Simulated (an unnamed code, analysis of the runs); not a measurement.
# linear Hf chain: one bond drawn out, part 3 of 5

Wanted: the passage from contact to tunnelling in a linear Hf chain.

unnamed code; DFT LDA, plane waves, PAW; relaxation of a chain's period (the session's first sound run).

So far, conductance of the junction (G₀): step 4 (the open system, stretch of the bond -0.2 Å) 4.47.

### Step 5. Transmission, stretch of the bond 0.3 Å

Level of this step: DFT LDA, plane waves, PAW; transmission of a junction in a chain (unnamed code).

The bond is now opened by 0.3 Å, the other bonds kept.

The cell differs from the one that the last finished run ended in (c 30.016 → 30.516 Å).

Input file input.yaml:

```yaml
crystal:
  lattice:
    - [7.5, 0.0, 0.0]
    - [0.0, 7.5, 0.0]
    - [0.0, 0.0, 30.5164929275]
  atoms:
    - { symbol: Hf, position: [0.5, 0.5, 0.0] }
    - { symbol: Hf, position: [0.5, 0.5, 0.082514104] }
    - { symbol: Hf, position: [0.5, 0.5, 0.165028208] }
    - { symbol: Hf, position: [0.5, 0.5, 0.247542313] }
    - { symbol: Hf, position: [0.5, 0.5, 0.330056417] }
    - { symbol: Hf, position: [0.5, 0.5, 0.412570521] }
    - { symbol: Hf, position: [0.5, 0.5, 0.504915375] }
    - { symbol: Hf, position: [0.5, 0.5, 0.587429479] }
    - { symbol: Hf, position: [0.5, 0.5, 0.669943583] }
    - { symbol: Hf, position: [0.5, 0.5, 0.752457687] }
    - { symbol: Hf, position: [0.5, 0.5, 0.834971792] }
    - { symbol: Hf, position: [0.5, 0.5, 0.917485896] }
kpoints:
  mp_grid: { grid: [1, 1, 4] }
scf:
  occupations: { method: fermi_dirac, width: 0.05 }
hamiltonian:
  xc: lda
output:
  transmission:
    e_range: [-2, 2]
    de: 0.035
    kmesh: [1, 1]
    reduced_basis: true
    leads: [[11, 0]]
  dos: { projected: true, e_range: [-4, 3] }
  write_potential: true
  write_density: true
  volumetric_format: npy
```

Command:

```
dft run input.yaml --threads 4 --pin off --max-ram 8192MiB --backend cpu --events-out ev --progress --plain --runs-dir out
```

Numbers of over 12 decimals in the logs are rounded to 6 here.

Output:

```text
[...]
Crystal: 12 atoms, lattice volume = 1716.553 Å³
Basis set: ecut = 420 eV, 33693 PW (Γ)
Bands: 188, of which v1, the nominal top of the filled ones, is band 156 counted from 1 (155 counted from 0)
Symmetry: 16 space group operations
[...]
k-points: 3 of 4
[...]
SCF iter   1: F=—  HF=-185667.420782 eV  |F-HF|=—  |Δ(HF+E_count)|=         —  Δρ=7.45e-3  dr2=5.80e-1  ethr=1.77e-3  ⟨swp⟩=6.7  Hψ=1867  notcnv=0
[...]
SCF iter  13: F=-185667.502977 eV  HF=-185667.502977 eV  |F-HF|=1.64e-8  |Δ(HF+E_count)|=   1.25e-8  Δρ=5.70e-7  dr2=1.97e-8  ethr=3.21e-11  ⟨swp⟩=3.0  Hψ=1025  notcnv=0
SCF 1 converged in 13 iterations: F = -185667.502977 eV  dr2 = 1.97e-8
[...]
transmission: 39 of 234 steps passed
transmission: 78 of 234 steps passed
[...]
transmission: 234 of 234 steps passed
SCF converged after 13 iterations
Free energy (F): -185667.502977 eV
[...]
Internal energy: -185667.180858 eV  (E = F + TS)
E sigma→0 (E₀):  -185667.341917 eV
Entropy (-TS):   -0.322119 eV (-26.843 meV/atom)
Fermi energy:    0.152524 eV
[...]
--- Band table (eV) ---
  k-point 0: bands = [... 152 lower, -0.0728, -0.0130, 0.1268, 0.2342, 0.2480, 0.2579, 0.3164, 0.3438, ... 28 higher]
  k-point 1: bands = [... 152 lower, -0.2653, 0.0069, 0.1338, 0.1722, 0.1722, 0.1943, 0.2548, 0.2691, ... 28 higher]
  k-point 2: bands = [... 152 lower, -0.0992, -0.0992, 0.0000, 0.0000, 0.1490, 0.1650, 0.2693, 0.2849, ... 28 higher]
--- Transmission ---
  basis      : 497 plane waves across, 39 finite elements along
  points     : 1, standing for a mesh of 1 x 1
[...]
filled         : 11.9 meV under the level at which it is neutral
    channels       : 5.000000e0 a spin
[...]
junction   : crystal 0 to crystal 0, -0.56 to 27.44 Å
    transmission   : 4.422228e0 a spin
[...]
conductance    : 5.8408e14 S/m² at 300 K (5.8686e14 on every other energy)
[...]
resistance     : 1.9282e-4 Ω µm² beyond half of each lead's own
```

Wall time 53 s (4 threads of Intel Xeon Platinum 8375C at 2.90GHz (Ice Lake), shared host); peak memory 4.1 GiB; 3.3 min of CPU time.

Numbers from this step:

```
energy at zero smearing                                      : -185667.3419 eV
transmission at the energy nearest the Fermi level, one spin : 4.422
step of the lead's Hamiltonian                               : 10.7 meV
conductance of the lead as this run defines it               : 4.779 G₀
conductance of the junction                                  : 4.240 G₀
```

Transmission, one spin against energy, zero at the Fermi level:

energy (eV), transmission, one spin and a bar from the least value:
```
   -2.000       1.00 
   -1.895       1.00 
   -1.790       1.00 
   -1.685       1.00 
   -1.615       1.00 
   -1.510       1.40 ###
   -1.405       1.82 ######
   -1.300       2.09 #######
   -1.195       2.52 ##########
   -1.090       2.90 #############
   -0.985       3.10 ##############
   -0.915       3.19 ###############
   -0.810       3.30 ################
   -0.705       3.38 ################
   -0.600       3.45 #################
   -0.495       3.50 #################
   -0.390       3.54 #################
   -0.285       3.57 #################
   -0.215       3.58 ##################
   -0.110       3.59 ##################
   -0.005       4.42 #######################
    0.100       5.29 #############################
    0.205       5.39 ##############################
    0.310       5.39 ##############################
    0.415       5.38 ##############################
    0.485       5.38 ##############################
    0.590       5.40 ##############################
    0.625       5.40 ##############################
    0.695       5.40 ##############################
    0.800       5.35 ##############################
    0.905       5.25 #############################
    1.010       5.11 ############################
    1.115       4.97 ###########################
    1.185       4.92 ###########################
    1.290       3.10 ##############
    1.395       3.04 ##############
    1.500       2.98 #############
    1.605       2.88 #############
    1.710       2.66 ###########
    1.815       2.21 ########
    1.885       2.14 ########
```

Projected DOS an atom over height of the atomic layer and energy from the Fermi level. Layers: Hf Hf Hf Hf Hf Hf Hf Hf Hf Hf Hf Hf (hydrogen named only where alone); broadened by a Gaussian of 0.15 eV, since few k-points sample the long cell.

Ten even steps from '_' (0.30 states/eV) to '@' (3.82 states/eV), each cell a mean:
```
::==----====----==::----
******++####++**********
******++%%%%++**********
******++%%%%++**********
%%##%%##@@@@##%%##%%####
@@%%@@%%@@@@%%@@%%@@%%%%
++++++==++++==++++++++++
::--::::====::::--::----
::--::--====--::--::----
==----++++++++----==----
++==++**====**++==++++++
++++**++----++**++++++++
----::........::--------
________________________
________________________
________________________
________________________
________________________
________________________
________________________
____..__....__..________
________________________
```
Columns: height of the atomic layer (Å) from 2.52 to 30.5 (not evenly spaced); rows upwards: energy from the Fermi level (eV) from -3.98 to 1.47.

The conductance is 4.24 G₀, with 5 channels a spin open in the lead. The conductance is 0.95 times that of the last run that gave one. The lead's Hamiltonian steps by 10.7 meV, which the program lets pass, though it counts in the error estimate.

### Step 6. Conductance and thermopower from T(E)

This step: Landauer integrals over the computed T(E), interpolated linearly between its energies (analysis of the runs above).

Conductance and thermopower are moments of T(E) over the thermal window; sliding the window along E stands for a gate that leaves T(E) rigid.

This step gave:

```yaml
conductance_at_300_k_interpolated_from_t_e: 4.219 G₀
thermopower_at_300_k: -13.60 μV/K
lorenz_number_over_l0: 0.9963
```

T(E) held rigid; rough near sharp steps of T(E). Table of conductance at 300 K by shift of the leads' level:

shift of the leads' level (eV), conductance at 300 K (G₀) and a bar from the least value:
```
    -1.65       1.01 
    -1.55       1.18 #
    -1.45       1.65 ####
    -1.40       1.82 ######
    -1.30       2.09 #######
    -1.20       2.46 ##########
    -1.10       2.86 #############
    -1.05       2.98 #############
    -0.95       3.14 ###############
    -0.85       3.26 ###############
    -0.75       3.34 ################
    -0.65       3.42 ################
    -0.60       3.45 #################
    -0.50       3.50 #################
    -0.40       3.54 #################
    -0.30       3.56 #################
    -0.20       3.58 ##################
    -0.15       3.59 ##################
    -0.05       3.82 ###################
     0.05       4.59 #########################
     0.15       5.28 #############################
     0.20       5.37 ##############################
     0.30       5.39 ##############################
     0.40       5.38 ##############################
     0.50       5.39 ##############################
     0.60       5.40 ##############################
     0.65       5.40 ##############################
     0.75       5.38 ##############################
     0.85       5.31 #############################
     0.95       5.19 #############################
     1.05       5.06 ############################
     1.10       4.99 ###########################
     1.20       4.57 ########################
     1.30       3.25 ###############
     1.40       3.04 ##############
     1.45       3.01 ##############
     1.55       2.93 #############
     1.65       2.79 ############
```

T(E) held rigid; rough near sharp steps of T(E). The thermopower at 300 K by shift of the leads' level:

shift of the leads' level (eV), thermopower at 300 K (μV/K) and a bar from the least value:
```
     -1.6      -11.4 ###
     -1.4      -12.7 #
     -1.2      -14.1 
     -1.0       -3.9 ##########
     -0.8       -2.0 ############
     -0.6       -1.2 ############
     -0.4       -0.7 #############
     -0.2       -0.4 #############
      0.0      -13.6 #
      0.2       -1.4 ############
      0.4        0.0 ##############
      0.6       -0.1 ##############
      0.8        0.9 ###############
      1.0        2.0 ################
      1.2       17.0 ##############################
      1.4        2.1 ################
      1.6        3.7 #################
```

The two levels move by half the bias each and T(E) is held rigid. The current from the zero-bias T(E) by bias:

```
bias (V)  current from the zero-bias T(E) (μA)
   0.000                                     0
   0.100                                  32.6
   0.200                                  65.6
   0.300                                  99.6
   0.400                                   134
   0.500                                   169
   0.600                                   204
   0.700                                   238
   0.800                                   273
   0.900                                   307
   1.000                                   342
   1.100                                   376
   1.200                                   410
   1.300                                   445
   1.400                                   479
   1.500                                   513
   1.600                                   546
   1.700                                   580
   1.800                                   613
   1.900                                   645
   2.000                                   677
```

By hand, Mott's formula: S = −(π²k²T/3e) d ln T/dE, and π²k²T/3e = 7.33 μV/K × eV at 300 K. The computed T is 3.59 at -0.075 eV and 4.47 at +0.065 eV, so d ln T/dE ≈ 1.57 per eV and S ≈ -11.5 μV/K, against -13.6 from the integrals.

The thermopower is -13.6 μV/K. The Lorenz ratio is 1.00, where the Wiedemann-Franz law gives 1. Moving the level by up to 0.1 eV either way gives -14 to -4.2 μV/K.

### Step 7. Transmission, stretch of the bond 0.7 Å

This step: DFT LDA, plane waves, PAW; transmission of a junction in a chain (unnamed code).

The bond is now opened by 0.7 Å, the other bonds kept.

The cell differs from the one that the last finished run ended in (c 30.516 → 30.916 Å).

input.yaml, the sections that differ from step 5:

```yaml
crystal:
  lattice:
    - [7.5, 0.0, 0.0]
    - [0.0, 7.5, 0.0]
    - [0.0, 0.0, 30.9164929275]
  atoms:
    - { symbol: Hf, position: [0.5, 0.5, 0.0] }
    - { symbol: Hf, position: [0.5, 0.5, 0.08144653] }
    - { symbol: Hf, position: [0.5, 0.5, 0.162893061] }
    - { symbol: Hf, position: [0.5, 0.5, 0.244339591] }
    - { symbol: Hf, position: [0.5, 0.5, 0.325786121] }
    - { symbol: Hf, position: [0.5, 0.5, 0.407232651] }
    - { symbol: Hf, position: [0.5, 0.5, 0.511320818] }
    - { symbol: Hf, position: [0.5, 0.5, 0.592767349] }
    - { symbol: Hf, position: [0.5, 0.5, 0.674213879] }
    - { symbol: Hf, position: [0.5, 0.5, 0.755660409] }
    - { symbol: Hf, position: [0.5, 0.5, 0.837106939] }
    - { symbol: Hf, position: [0.5, 0.5, 0.91855347] }
# kpoints, scf, hamiltonian, output: as in step 5
```

Output:

```text
[...]
Crystal: 12 atoms, lattice volume = 1739.053 Å³
Basis set: ecut = 420 eV, 34031 PW (Γ)
Bands: 188, of which v1, the nominal top of the filled ones, is band 156 counted from 1 (155 counted from 0)
Symmetry: 16 space group operations
[...]
k-points: 3 of 4
[...]
basis      : 497 plane waves across, 39 finite elements along
  points     : 1, standing for a mesh of 1 x 1
[...]
filled         : 12.3 meV under the level at which it is neutral
    channels       : 5.000000e0 a spin
[...]
junction   : crystal 0 to crystal 0, -0.56 to 27.84 Å
    transmission   : 2.971086e0 a spin
[...]
conductance    : 3.9478e14 S/m² at 300 K (3.9692e14 on every other energy)
[...]
resistance     : 1.0124e-3 Ω µm² beyond half of each lead's own
[key lines of the parts left out:]
SCF converged after 13 iterations
Free energy (F): -185667.069290 eV
Fermi energy:    0.119162 eV
```

Elapsed: 50 s, on 4 threads; peak memory 4.1 GiB.

The conductance is 2.87 G₀, with 5 channels a spin open in the lead. The conductance is 0.68 times that of the last run that gave one. The lead's Hamiltonian steps by 18.0 meV, which the program lets pass, though it counts in the error estimate. The largest term of the program's error estimate is 7 %.

### Step 8. Transmission between the leads, stretch of the bond 1.2 Å

The bond is now opened by 1.2 Å, the other bonds kept.

The cell differs from the one that the last finished run ended in (c 30.916 → 31.416 Å).

input.yaml, the sections that differ from step 7:

```yaml
crystal:
  lattice:
    - [7.5, 0.0, 0.0]
    - [0.0, 7.5, 0.0]
    - [0.0, 0.0, 31.4164929275]
  atoms:
    - { symbol: Hf, position: [0.5, 0.5, 0.0] }
    - { symbol: Hf, position: [0.5, 0.5, 0.080150292] }
    - { symbol: Hf, position: [0.5, 0.5, 0.160300584] }
    - { symbol: Hf, position: [0.5, 0.5, 0.240450876] }
    - { symbol: Hf, position: [0.5, 0.5, 0.320601167] }
    - { symbol: Hf, position: [0.5, 0.5, 0.400751459] }
    - { symbol: Hf, position: [0.5, 0.5, 0.519098249] }
    - { symbol: Hf, position: [0.5, 0.5, 0.599248541] }
    - { symbol: Hf, position: [0.5, 0.5, 0.679398833] }
    - { symbol: Hf, position: [0.5, 0.5, 0.759549124] }
    - { symbol: Hf, position: [0.5, 0.5, 0.839699416] }
    - { symbol: Hf, position: [0.5, 0.5, 0.919849708] }
# kpoints, scf, hamiltonian, output: as in step 7
```

Output:

```text
[...]
Crystal: 12 atoms, lattice volume = 1767.178 Å³
Basis set: ecut = 420 eV, 34561 PW (Γ)
Bands: 188, of which v1, the nominal top of the filled ones, is band 156 counted from 1 (155 counted from 0)
Symmetry: 16 space group operations
[...]
k-points: 3 of 4
[...]
basis      : 497 plane waves across, 40 finite elements along
  points     : 1, standing for a mesh of 1 x 1
[...]
filled         : 11.4 meV under the level at which it is neutral
    channels       : 5.000000e0 a spin
[...]
junction   : crystal 0 to crystal 0, -0.56 to 28.34 Å
    transmission   : 1.676906e0 a spin
[...]
conductance    : 2.2664e14 S/m² at 300 K (2.2751e14 on every other energy)
[...]
resistance     : 2.8946e-3 Ω µm² beyond half of each lead's own
[key lines of the parts left out:]
SCF converged after 14 iterations
Free energy (F): -185666.575349 eV
Fermi energy:    0.068526 eV
```

It took 56 s on 4 threads; peak memory 4.1 GiB.

The conductance is 1.65 G₀, with 5 channels a spin open in the lead. The conductance is 0.57 times that of the last run that gave one. The lead's Hamiltonian steps by 20.4 meV, which the program lets pass, though it counts in the error estimate. The largest term of the program's error estimate is 6 %.

### Step 9. Transmission between the leads, stretch of the bond 1.8 Å

The bond is now opened by 1.8 Å, the other bonds kept.

The cell differs from the one that the last finished run ended in (c 31.416 → 32.016 Å).

Input file input.yaml:

```yaml
crystal:
  lattice:
    - [7.5, 0.0, 0.0]
    - [0.0, 7.5, 0.0]
    - [0.0, 0.0, 32.0164929275]
  atoms:
    - { symbol: Hf, position: [0.5, 0.5, 0.0] }
    - { symbol: Hf, position: [0.5, 0.5, 0.078648248] }
    - { symbol: Hf, position: [0.5, 0.5, 0.157296496] }
    - { symbol: Hf, position: [0.5, 0.5, 0.235944744] }
    - { symbol: Hf, position: [0.5, 0.5, 0.314592992] }
    - { symbol: Hf, position: [0.5, 0.5, 0.39324124] }
    - { symbol: Hf, position: [0.5, 0.5, 0.528110512] }
    - { symbol: Hf, position: [0.5, 0.5, 0.60675876] }
    - { symbol: Hf, position: [0.5, 0.5, 0.685407008] }
    - { symbol: Hf, position: [0.5, 0.5, 0.764055256] }
    - { symbol: Hf, position: [0.5, 0.5, 0.842703504] }
    - { symbol: Hf, position: [0.5, 0.5, 0.921351752] }
kpoints:
  mp_grid: { grid: [1, 1, 4] }
scf:
  occupations: { method: fermi_dirac, width: 0.05 }
hamiltonian:
  xc: lda
output:
  transmission:
    e_range: [-2, 2]
    de: 0.035
    kmesh: [1, 1]
    reduced_basis: true
    leads: [[11, 0]]
  dos: { projected: true, e_range: [-4, 3] }
  write_potential: true
  write_density: true
  volumetric_format: npy
  elf: true
```

Output:

```text
[...]
Crystal: 12 atoms, lattice volume = 1800.928 Å³
Basis set: ecut = 420 eV, 35267 PW (Γ)
Bands: 188, of which v1, the nominal top of the filled ones, is band 156 counted from 1 (155 counted from 0)
Symmetry: 16 space group operations
[...]
k-points: 3 of 4
[...]
points     : 1, standing for a mesh of 1 x 1
[...]
filled         : 11.0 meV under the level at which it is neutral
    channels       : 5.000000e0 a spin
[...]
junction   : crystal 0 to crystal 0, -0.56 to 28.94 Å
    transmission   : 9.654088e-1 a spin
[...]
conductance    : 1.3264e14 S/m² at 300 K (1.3293e14 on every other energy)
[...]
resistance     : 6.0239e-3 Ω µm² beyond half of each lead's own
[key lines of the parts left out:]
SCF converged after 14 iterations
Free energy (F): -185666.165573 eV
Fermi energy:    -0.000224 eV
```

Run time: 61 s. Hardware: 4 threads; peak memory 4.2 GiB; 3.7 min of CPU time.

Table of transmission, one spin by energy, zero at the Fermi level:

```
energy (eV)  transmission, one spin
     -2.000                   0.545
     -1.895                   0.551
     -1.790                   0.546
     -1.685                   0.533
     -1.615                   0.522
     -1.510                   0.505
     -1.405                   0.489
     -1.300                   0.478
     -1.195                   0.483
     -1.090                   0.489
     -0.985                   0.499
     -0.915                   0.509
     -0.810                   0.532
     -0.705                   0.565
     -0.600                   0.608
     -0.495                   0.661
     -0.390                   0.720
     -0.285                   0.781
     -0.215                   0.821
     -0.110                   0.875
     -0.005                   0.965
      0.100                    1.07
      0.205                    1.13
      0.310                    1.15
      0.415                    1.16
      0.450                    1.16
      0.485                    1.15
      0.590                    1.12
      0.695                    1.08
      0.800                    1.06
      0.905                    1.03
      1.010                    1.00
      1.115                   0.969
      1.185                   0.942
      1.290                   0.907
      1.395                   0.886
      1.500                   0.858
      1.605                   0.818
      1.710                   0.752
      1.815                   0.654
      1.885                   0.736
```

The conductance is 0.963 G₀, with 5 channels a spin open in the lead. The conductance is 0.59 times that of the last run that gave one. The lead's Hamiltonian steps by 19.1 meV, which the program lets pass, though it counts in the error estimate.

(Continued in part 4 of 5.)

[Logs are printed without paths, hosts, clocks, repeated set-up lines and the standing remarks that a program may print on its own settings, such as how far it seeks lower states.]

[Hosts, paths, dates, database ids (printed as entryN), source tags and the programs' standing remarks are cut or masked in the printed files.]
